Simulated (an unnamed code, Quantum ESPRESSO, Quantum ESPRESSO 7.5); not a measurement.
# 1T-SiS2, 1 layer: biaxial strain by an ASE script

Aim: band edges, gap and stiffness of 1T-SiS2, 1 layer under biaxial strain.

Main program and level: Quantum ESPRESSO 7.5; plane-wave DFT, PBE, GBRV ultrasoft pseudopotentials (geometry by the unnamed code with PAW datasets; geometry under PBE).

### 1. The structure

The cell holds 3 atoms: 2 S and 1 Si. Cell: a = 3.300 Å, b = 3.300 Å, c = 16.789 Å, α = 90.0°, β = 90.0°, γ = 120.0°. It derives from SiS2. Vacuum lies along c.

This sheet is a model structure: its symmetry is held, and its stability is not tested here.

### 2. Geometry from the unnamed code

The geometry comes first, from a plane-wave PAW code, so that the later runs on this slab share one structure.

input.yaml

```yaml
crystal:
  lattice:
    - [3.3, 0.0, 0.0]
    - [-1.65, 2.8578838325, 0.0]
    - [0.0, 0.0, 16.788854382]
  atoms:
    - { symbol: S, position: [0.6666666667, 0.3333333333, 0.446724942] }
    - { symbol: Si, position: [0.0, 0.0, 0.5] }
    - { symbol: S, position: [0.3333333333, 0.6666666667, 0.553275058] }
kpoints:
  mp_grid: { grid: [12, 12, 1] }
hamiltonian:
  xc: pbe
scf:
  occupations: { method: fermi_dirac, width: 0.05 }
  convergence: { dr2_threshold: 1.0e-08 }
efield:
  axis: 3
  dipole_correction: true
  ramp_position: 0.97
  ramp_width: 0.04
relax:
  f_tol: 0.01
  cell: { fix: [c, alpha, beta] }
output:
  write_potential: true
  write_density: true
  volumetric_format: npy
```

The run is started by

```
$ dft run input.yaml --threads 2 --pin off --max-ram 4096MiB --backend cpu --events-out ev --progress --plain --runs-dir out
```

Numbers of over 12 decimals in the logs are rounded to 6 here.

What it wrote:

```text
Warning: relax.cell: scf.convergence.dr2_threshold = 1e-8 eV is looser than the 3e-10 eV advised for a relaxation that steers and ends on the stress (1e-10 eV for each atom of the cell: 3). What an SCF threshold leaves in a stress goes as its square root, and in the free energy as the threshold itself, and one threshold admits the most on a small cell: [figures from the program's tests cut] Set scf.convergence.dr2_threshold to 3e-10 eV or tighter. The threshold is an SCF's pass mark: one that does not reach it within its budget of iterations ends unconverged, or closes short of it on a stop that the run arms, and scf.convergence.dr2_threshold's page says what that costs each kind of run
Engine: dft, aarch64-unknown-linux-gnu
Pseudopotentials: kind: paw
Pseudopotential: S, paw, valence charge 6, recommended cutoff 420 eV (normal), S.paw
Pseudopotential: Si, paw, valence charge 4, recommended cutoff 420 eV (normal), Si.paw
Functional definition: PBE
  parameter kappa = 0.804
  parameter beta = 0.066725
  exchange = pbe_x(kappa = kappa, mu = beta*pi^2/3)
  correlation = pbe_c(beta = beta)
Crystal: 3 atoms, lattice volume = 158.336 Å³
Basis set: ecut = 420 eV, 3153 PW (Γ), exchange–correlation on 48×48×240 points (8 copies of the dense FFT grid, shifted against one another)
Bands: 12, of which v1, the nominal top of the filled ones, is band 8 counted from 1 (7 counted from 0)
Symmetry: 6 space group operations
k-points: 19 of 144 (time reversal used)
Non-local potential: S, projectors of the file, l = 0: 2, l = 1: 2, l = 2: 2
Non-local potential: Si, projectors of the file, l = 0: 2, l = 1: 2, l = 2: 2
PAW form: soft (Blöchl's): semilocal exchange-correlation on the pseudo side does not see the compensation charge
PAW one-centre angular grid: S, 110 points (default); XC on 64 Gauss nodes
PAW one-centre angular grid: Si, 110 points (default); XC on 64 Gauss nodes
Initial density: superposition of atomic densities (neutral atoms: chi_scale 0, normalization atom), corrected by the library's trained network
Initial wavefunctions: pseudopotential atomic-orbital guess
Functional: x = pbe(κ = 0.804, μ = 0.219515), c = pbe(β = 0.066725)
SCF iter   1: F=—  HF=-2438.690244 eV  |F-HF|=—  |Δ(HF+E_count)|=         —  Δρ=2.98e-3  dr2=8.49e-3  ethr=1.77e-3  p=0.001 e·Å  D=8.09e-4 V/Å  ΔV_dip=-0.01 eV  dr2_dipole=1.09e-6  V_vac-E_F(+/−)=4.76/4.77 eV  ⟨swp⟩=9.5  Hψ=2237  notcnv=0
efield: sawtooth ramp at fractional position 0.9700 (set: `efield.ramp_position`, or a place that a band, a saddle search or an elastic batch's reference lends), width 0.0400; the density the first Hamiltonian is built on has a dipole p = 0.001 e·Å; the dipole correction subtracts the counter field D = 8.09e-4 V/Å, which shifts the + side's vacuum level by -0.01 eV against the − side's; the planar-averaged density in the ramp window peaks in size at 5.9e-5 e/Å³
preconditioner: auto → none  [insulator: Δε(μ)=1.672 eV  Ē_g=11.965 eV  σ=0.050 eV  W_gap=1.00  n_scr=8 (ndim 8)  ℏωp=11.8 eV  f_vac=0.661  D(μ)=0.00/eV (n_scr^D=0)  ε∞_Penn≈2.0]
SCF iter   2: F=—  HF=-2438.686982 eV  |F-HF|=—  |Δ(HF+E_count)|=   3.26e-3  Δρ=1.24e-3  dr2=1.28e-3  ethr=5.31e-5  p=0.000 e·Å  D=2.09e-5 V/Å  ΔV_dip=-0.00 eV  dr2_dipole=9.71e-7  V_vac-E_F(+/−)=4.75/4.75 eV  ⟨swp⟩=2.9  Hψ=611  notcnv=0
SCF iter   3: F=—  HF=-2438.687958 eV  |F-HF|=—  |Δ(HF+E_count)|=   9.76e-4  Δρ=3.27e-4  dr2=4.16e-4  ethr=7.98e-6  p=0.001 e·Å  D=1.45e-3 V/Å  ΔV_dip=-0.02 eV  dr2_dipole=3.53e-5  V_vac-E_F(+/−)=4.77/4.80 eV  ⟨swp⟩=3.2  Hψ=478  notcnv=0
SCF iter   4: F=—  HF=-2438.688020 eV  |F-HF|=—  |Δ(HF+E_count)|=   6.20e-5  Δρ=1.75e-4  dr2=2.81e-4  ethr=2.60e-6  p=-0.002 e·Å  D=-1.98e-3 V/Å  ΔV_dip=0.03 eV  dr2_dipole=6.97e-5  V_vac-E_F(+/−)=4.79/4.75 eV  ⟨swp⟩=2.5  Hψ=393  notcnv=0
SCF iter   5: F=—  HF=-2438.687983 eV  |F-HF|=—  |Δ(HF+E_count)|=   3.65e-5  Δρ=7.84e-5  dr2=1.08e-5  ethr=1.76e-6  p=-0.000 e·Å  D=-7.41e-5 V/Å  ΔV_dip=0.00 eV  dr2_dipole=1.26e-7  V_vac-E_F(+/−)=4.77/4.77 eV  ⟨swp⟩=2.0  Hψ=277  notcnv=0
SCF iter   6: F=—  HF=-2438.687895 eV  |F-HF|=—  |Δ(HF+E_count)|=   8.87e-5  Δρ=2.00e-5  dr2=6.38e-7  ethr=6.77e-8  p=-0.000 e·Å  D=-1.53e-5 V/Å  ΔV_dip=0.00 eV  dr2_dipole=6.36e-9  V_vac-E_F(+/−)=4.77/4.77 eV  ⟨swp⟩=2.6  Hψ=441  notcnv=0
SCF iter   7: F=—  HF=-2438.687873 eV  |F-HF|=—  |Δ(HF+E_count)|=   2.17e-5  Δρ=4.77e-6  dr2=2.70e-8  ethr=3.99e-9  p=-0.000 e·Å  D=-3.97e-6 V/Å  ΔV_dip=0.00 eV  dr2_dipole=1.31e-10  V_vac-E_F(+/−)=4.77/4.77 eV  ⟨swp⟩=2.4  Hψ=357  notcnv=0
SCF iter   8: F=-2438.687873 eV  HF=-2438.687873 eV  |F-HF|=7.73e-10  |Δ(HF+E_count)|=   6.10e-8  Δρ=9.74e-7  dr2=1.34e-9  ethr=6.25e-11  p=0.000 e·Å  D=1.96e-6 V/Å  ΔV_dip=-0.00 eV  dr2_dipole=4.47e-14  V_vac-E_F(+/−)=4.77/4.77 eV  ⟨swp⟩=11.1  Hψ=1724  notcnv=0
SCF 1 converged in 8 iterations: F = -2438.687873 eV  dr2 = 1.34e-9
  greatest PAW one-centre occupation: 0.873 electrons in one spin orbital (limit 2), on the S atom at site 0 (counted from 0), in its partial waves of l = 0
relax step   1: F+E_penalty+E_count = -2438.68787308 eV  Δ(F+E_penalty+E_count) = +0.000e0 eV  max|allowed force component| = 6.436e0 eV/Å  Δτ_max = 0.0000 Å  P = +13.120 GPa  Ω = 158.336 Å³  fix = [c, alpha, beta]  reactions: c +11.651 GPa  (8 SCF iters, accepted)
Crystal: 3 atoms, lattice volume = 162.392 Å³
Basis set: ecut = 420 eV, 3213 PW (Γ), exchange–correlation on 48×48×240 points (8 copies of the dense FFT grid, shifted against one another)
Initial density: handed on by an earlier stage of this run
Initial wavefunctions: those handed on with the density
iter 1 solved again at ethr=2.77e-3 eV; its pass at ethr=3.10e-3 eV (dr2=4.43e-1 eV) is discarded
SCF iter   1: F=—  HF=-2440.938606 eV  |F-HF|=—  |Δ(HF+E_count)|=         —  Δρ=1.16e-2  dr2=4.25e-1  ethr=2.77e-3  p=0.000 e·Å  D=1.97e-6 V/Å  ΔV_dip=-0.00 eV  dr2_dipole=3.04e-13  V_vac-E_F(+/−)=5.24/5.24 eV  ⟨swp⟩=1.0  Hψ=2241  notcnv=0
efield: sawtooth ramp at fractional position 0.9700 (set: `efield.ramp_position`, or a place that a band, a saddle search or an elastic batch's reference lends), width 0.0400; the density the first Hamiltonian is built on has a dipole p = 0.000 e·Å; the dipole correction subtracts the counter field D = 1.97e-6 V/Å, which shifts the + side's vacuum level by -0.00 eV against the − side's; the planar-averaged density in the ramp window peaks in size at 1.3e-7 e/Å³
[...]
SCF iter   6: F=—  HF=-2441.579961 eV  |F-HF|=—  |Δ(HF+E_count)|=   2.50e-5  Δρ=4.37e-5  dr2=1.14e-5  ethr=4.65e-7  p=-0.000 e·Å  D=-3.77e-4 V/Å  ΔV_dip=0.01 eV  dr2_dipole=3.40e-6  V_vac-E_F(+/−)=5.84/5.83 eV  ⟨swp⟩=2.5  Hψ=370  notcnv=0
SCF iter   7: F=—  HF=-2441.579963 eV  |F-HF|=—  |Δ(HF+E_count)|=   1.92e-6  Δρ=1.39e-5  dr2=3.12e-7  ethr=7.16e-8  p=-0.000 e·Å  D=-5.17e-5 V/Å  ΔV_dip=0.00 eV  dr2_dipole=6.20e-8  V_vac-E_F(+/−)=5.84/5.83 eV  ⟨swp⟩=2.1  Hψ=278  notcnv=0
SCF iter   8: F=—  HF=-2441.579938 eV  |F-HF|=—  |Δ(HF+E_count)|=   2.55e-5  Δρ=4.35e-6  dr2=1.61e-8  ethr=1.95e-9  p=-0.000 e·Å  D=-7.22e-6 V/Å  ΔV_dip=0.00 eV  dr2_dipole=9.57e-10  V_vac-E_F(+/−)=5.83/5.83 eV  ⟨swp⟩=2.4  Hψ=379  notcnv=0
SCF iter   9: F=-2441.579938 eV  HF=-2441.579938 eV  |F-HF|=9.09e-12  |Δ(HF+E_count)|=   6.30e-9  Δρ=3.82e-7  dr2=1.28e-10  ethr=6.25e-11  p=-0.000 e·Å  D=-7.21e-7 V/Å  ΔV_dip=0.00 eV  dr2_dipole=1.89e-12  V_vac-E_F(+/−)=5.83/5.83 eV  ⟨swp⟩=9.7  Hψ=1525  notcnv=0
SCF 3 converged in 9 iterations: F = -2441.579938 eV  dr2 = 1.28e-10
  greatest PAW one-centre occupation: 0.867 electrons in one spin orbital (limit 2), on the S atom at site 2 (counted from 0), in its partial waves of l = 0
relax step   3: F+E_penalty+E_count = -2441.57993778 eV  Δ(F+E_penalty+E_count) = -7.493e-1 eV  max|allowed force component| = 5.274e-1 eV/Å  Δτ_max = 0.1985 Å  P = +0.692 GPa  Ω = 158.729 Å³  energy of the carried Pulay correction = -1.487e-5 eV  fix = [c, alpha, beta]  reactions: c +1.375 GPa  (9 SCF iters, accepted)
[...]
relax step   4: F+E_penalty+E_count = -2441.57737716 eV  Δ(F+E_penalty+E_count) = +2.561e-3 eV  max|allowed force component| = 5.446e-1 eV/Å  Δτ_max = 0.0718 Å  P = -0.561 GPa  Ω = 157.343 Å³  energy of the carried Pulay correction = +3.772e-5 eV  fix = [c, alpha, beta]  (8 SCF iters, rejected (line search))
[...]
relax step   5: F+E_penalty+E_count = -2441.59756730 eV  Δ(F+E_penalty+E_count) = -1.763e-2 eV  max|allowed force component| = 1.674e-3 eV/Å  Δτ_max = 0.0344 Å  P = +0.008 GPa  Ω = 158.347 Å³  energy of the carried Pulay correction = -4.346e-7 eV  fix = [c, alpha, beta]  reactions: c -0.003 GPa  (8 SCF iters, accepted)
Initial wavefunctions: pseudopotential atomic-orbital guess (no wavefunctions were taken with the density)
iter 1 solved again at ethr=7.48e-7 eV; its pass at ethr=3.10e-3 eV (dr2=1.20e-4 eV) is discarded
SCF iter   1: F=—  HF=-2441.597703 eV  |F-HF|=—  |Δ(HF+E_count)|=         —  Δρ=9.87e-7  dr2=9.31e-10  ethr=7.48e-7  p=-0.000 e·Å  D=-7.67e-7 V/Å  ΔV_dip=0.00 eV  dr2_dipole=9.89e-12  V_vac-E_F(+/−)=5.76/5.76 eV  ⟨swp⟩=3.2  Hψ=2729  notcnv=0
efield: sawtooth ramp at fractional position 0.9700 (set: `efield.ramp_position`, or a place that a band, a saddle search or an elastic batch's reference lends), width 0.0400; the density the first Hamiltonian is built on has a dipole p = -0.000 e·Å; the dipole correction subtracts the counter field D = -7.67e-7 V/Å, which shifts the + side's vacuum level by +0.00 eV against the − side's; the planar-averaged density in the ramp window peaks in size at 5.6e-8 e/Å³
eigensolver tolerance schedule: the retry pair's looser diagonalisation over-reported the residual by 128616.97 of it (diagonalisation noise at an unbounded share of the residual, at the tolerance the schedule requests for it); recorded, not acted on — ethr = c·dr2/N_el stays at c = 1.0e-1
preconditioner: auto → none  [insulator: Δε(μ)=1.407 eV  Ē_g=10.808 eV  σ=0.050 eV  W_gap=1.00  n_scr=8 (ndim 8)  ℏωp=11.8 eV  f_vac=0.612  D(μ)=0.00/eV (n_scr^D=0)  ε∞_Penn≈2.2]
SCF iter   2: F=—  HF=-2441.597568 eV  |F-HF|=—  |Δ(HF+E_count)|=   1.36e-4  Δρ=9.58e-7  dr2=3.04e-9  ethr=5.82e-12  p=-0.000 e·Å  D=-3.14e-6 V/Å  ΔV_dip=0.00 eV  dr2_dipole=1.55e-10  V_vac-E_F(+/−)=5.76/5.76 eV  ⟨swp⟩=15.8  Hψ=2363  notcnv=0
SCF iter   3: F=-2441.597568 eV  HF=-2441.597568 eV  |F-HF|=4.69e-10  |Δ(HF+E_count)|=  6.59e-10  Δρ=5.97e-7  dr2=6.52e-10  ethr=5.82e-12  p=0.000 e·Å  D=6.27e-7 V/Å  ΔV_dip=-0.00 eV  dr2_dipole=3.22e-11  V_vac-E_F(+/−)=5.76/5.76 eV  ⟨swp⟩=6.7  Hψ=1425  notcnv=0
SCF 6 converged in 3 iterations: F = -2441.597568 eV  dr2 = 6.52e-10
relax step   6: F+E_penalty+E_count = -2441.59756757 eV  Δ(F+E_penalty+E_count) = -2.744e-7 eV  max|allowed force component| = 1.683e-3 eV/Å  Δτ_max = 0.0000 Å  P = +0.006 GPa  Ω = 158.347 Å³  fix = [c, alpha, beta]  reactions: c -0.005 GPa  stress off target by 1.16e-2 GPa on what of the cell is left free  SCF on the basis re-selected at this cell (its energy is not comparable with the rows above)  (3 SCF iters)
basis re-selected at this cell: Δ(F+E_penalty+E_count) = -2.744e-7 eV, ΔP = -0.002 GPa vs the last step (what re-selecting the basis moved, of the pressure what is left beyond the Pulay correction that the steps carried, after the strain that the cell walked since its last selection, with what the two solves' SCF thresholds leave and, on support functions, any second-order correction that the steps lacked; it is no m [...]
SCF converged after 3 iterations
Free energy (F): -2441.597568 eV
Harris-Foulkes:  -2441.597568 eV  (|F-HF|=4.69e-10)
Internal energy: -2441.597567 eV  (E = F + TS)
E sigma→0 (E₀):  -2441.597568 eV
Entropy (-TS):   -0.000000 eV (-0.000 meV/atom)
Fermi energy:    -1.430809 eV
Dipole field:    D = -0.000008 V/Å  (p = -0.000007 e·Å, saw-weighted, corrected)
Work function:   Φ+ = 5.7568 eV   Φ− = 5.7567 eV
Levels:          The Fermi level and band energies are counted from a zero that moves with the ramp; work functions are not
--- Per-component energies (eV) ---
  E_band       = -121.921599
  E_kinetic    = 258.504319
  E_local      = -3934.518629  (includes V_loc(G=0)·N_el)
  E_nonlocal   = 80.386221
  E_hartree    = 1854.800374
  E_xc         = -250.756754
  E_vxc        = -223.585767  (∫ρ·V_xc dr)
  E_paw        = -1713.177397  (= ΣΔE_a)
  E_vpaw       = -12.308833  (= ΣTr[D̂ρ^β])
  E_aug_tail   = 0.000008  (compensation charges beyond the density's cutoff)
  E_efield     = 0.000000  (sawtooth field / dipole correction)
  E_vefield    = 0.000021  (∫n·V_field dr)
  E_ewald      = 1263.164291
  E_smearing   = -0.000000  (= −TS)
  E_closure    = -0.000000  (closes the sum)
  Σ components = -2441.597568   (vs F -2441.597568, Δ=0.00e0)
--- Forces (eV/Å), atoms counted from 1 ---
  atom   1  S      0.00000000    -0.00000000     0.00168444
  atom   2  Si     0.00000000     0.00000000    -0.00000340
  atom   3  S      0.00000000     0.00000000    -0.00167761
  max |Σ_I F_I| component: 3.43e-6 eV/Å
--- Stress (GPa, compression-positive) ---
        0.011591       0.000000      -0.000000
       -0.000000       0.011591      -0.000000
       -0.000000      -0.000000      -0.004532
  P = ⅓ Tr σ = 0.0062 GPa (0.062 kbar)
--- Band table (eV; the first three rows and the last of 19) ---
  k-point 0: bands = [... 4 lower, -2.5851, -2.5851, -2.5261, -2.5261, 1.6870, 2.3900, 3.0508, 3.0508]
  k-point 1: bands = [... 4 lower, -3.1876, -3.1219, -2.7306, -2.2080, 1.9750, 2.7594, 3.1846, 3.2529]
  k-point 2: bands = [... 4 lower, -3.7446, -3.6686, -3.0973, -2.1593, 1.5121, 3.2916, 3.7936, 4.0674]
  k-point 18: bands = [... 4 lower, -6.9282, -6.4493, -3.1733, -3.1733, 1.0099, 4.4020, 4.4020, 5.6991]
--- Relaxed structure (5 steps of the walk, 4 accepted, 1 SCFs on fresh bases) ---
  F+E_penalty+E_count = -2441.59756757 eV   max|allowed force component| = 1.683e-3 eV/Å   (the final SCF, on the basis selected at the relaxed cell)
  cell:  # Å, volume = 158.3474 Å³
    - [3.300120, 0, 0]
    - [-1.650060, 2.857987, 0]
    - [0, 0, 16.788854382]
  atoms:
    - { symbol: S, position: [0.666667, 0.333333, 0.421145] }
    - { symbol: Si, position: [0, 0, 0.500000] }
    - { symbol: S, position: [0.333333, 0.666667, 0.578855] }
```

It took 13 s on 2 threads of Arm Neoverse V1, shared host; peak memory 0.36 GiB.

The steps of the relaxation:

| step | energy less that of the first step (eV) | largest force component (eV/Å) | pressure (GPa) | volume (Å³) |
| --- | --- | --- | --- | --- |
| 1 | 0.0000 | 6.4363 | 13.12 | 158.34 |
| 2 | -2.1428 | 3.3518 | 4.88 | 162.39 |
| 3 | -2.8921 | 0.5274 | 0.69 | 158.73 |
| 4 | -2.8895 | 0.5446 | -0.56 | 157.34 |
| 5 | -2.9097 | 0.0017 | 0.01 | 158.35 |
| 6* | -2.9097 | 0.0017 | 0.01 | 158.35 |

Relaxation steps marked * repeat the geometry before them on a plane-wave basis chosen anew for their cell, so energy and pressure can jump there. Relaxation step 4 was tried and not accepted.

Forces are held to the 6 operations that the run works with; a distortion that breaks them can't arise in this run.

| cell as run | before | after | change |
| --- | --- | --- | --- |
| a (Å) | 3.300 | 3.300 | +0.0 % |
| b (Å) | 3.300 | 3.300 | +0.0 % |

The atoms that moved most (Å, along periodic axes as changes of fractional coordinates times the final cell, across vacuum about the mean position):

| atom | dx | dy | dz | length |
| --- | --- | --- | --- | --- |
| S3 | 0.000 | 0.000 | 0.429 | 0.429 |
| S1 | 0.000 | 0.000 | -0.429 | 0.429 |

The relaxed structure:

```xyz
3
Lattice="3.3001 0.0000 0.0000 -1.6501 2.8580 0.0000 0.0000 0.0000 16.7889" Properties=species:S:1:pos:R:3
S     1.6501    0.9527    7.0705
Si    0.0000    0.0000    8.3944
S     0.0000    1.9053    9.7183
```

This step gave:

* free energy: -2441.5976 eV
* Fermi energy: -1.431 eV
* gap by band count: 1.407 eV
* symmetry operations: 6
* dipole along the normal: -6.96e-6 e·Å
* vacuum level at the upper face over a Fermi level inside the gap: 5.757 eV
* vacuum level at the lower face over a Fermi level inside the gap: 5.757 eV

(Continued in part 2 of 2.)

[Logs are printed without paths, hosts, clocks, repeated set-up lines and the standing remarks that a program may print on its own settings, such as how far it seeks lower states.]

[Hosts, paths, dates, database ids (printed as entryN), source tags and the programs' standing remarks are cut or masked in the printed files.]

[Maps of the electrostatic potential energy from the unnamed code leave out the sawtooth potential of an applied field or a dipole correction, so their vacuum need not be flat; planar profiles and work functions include it.]
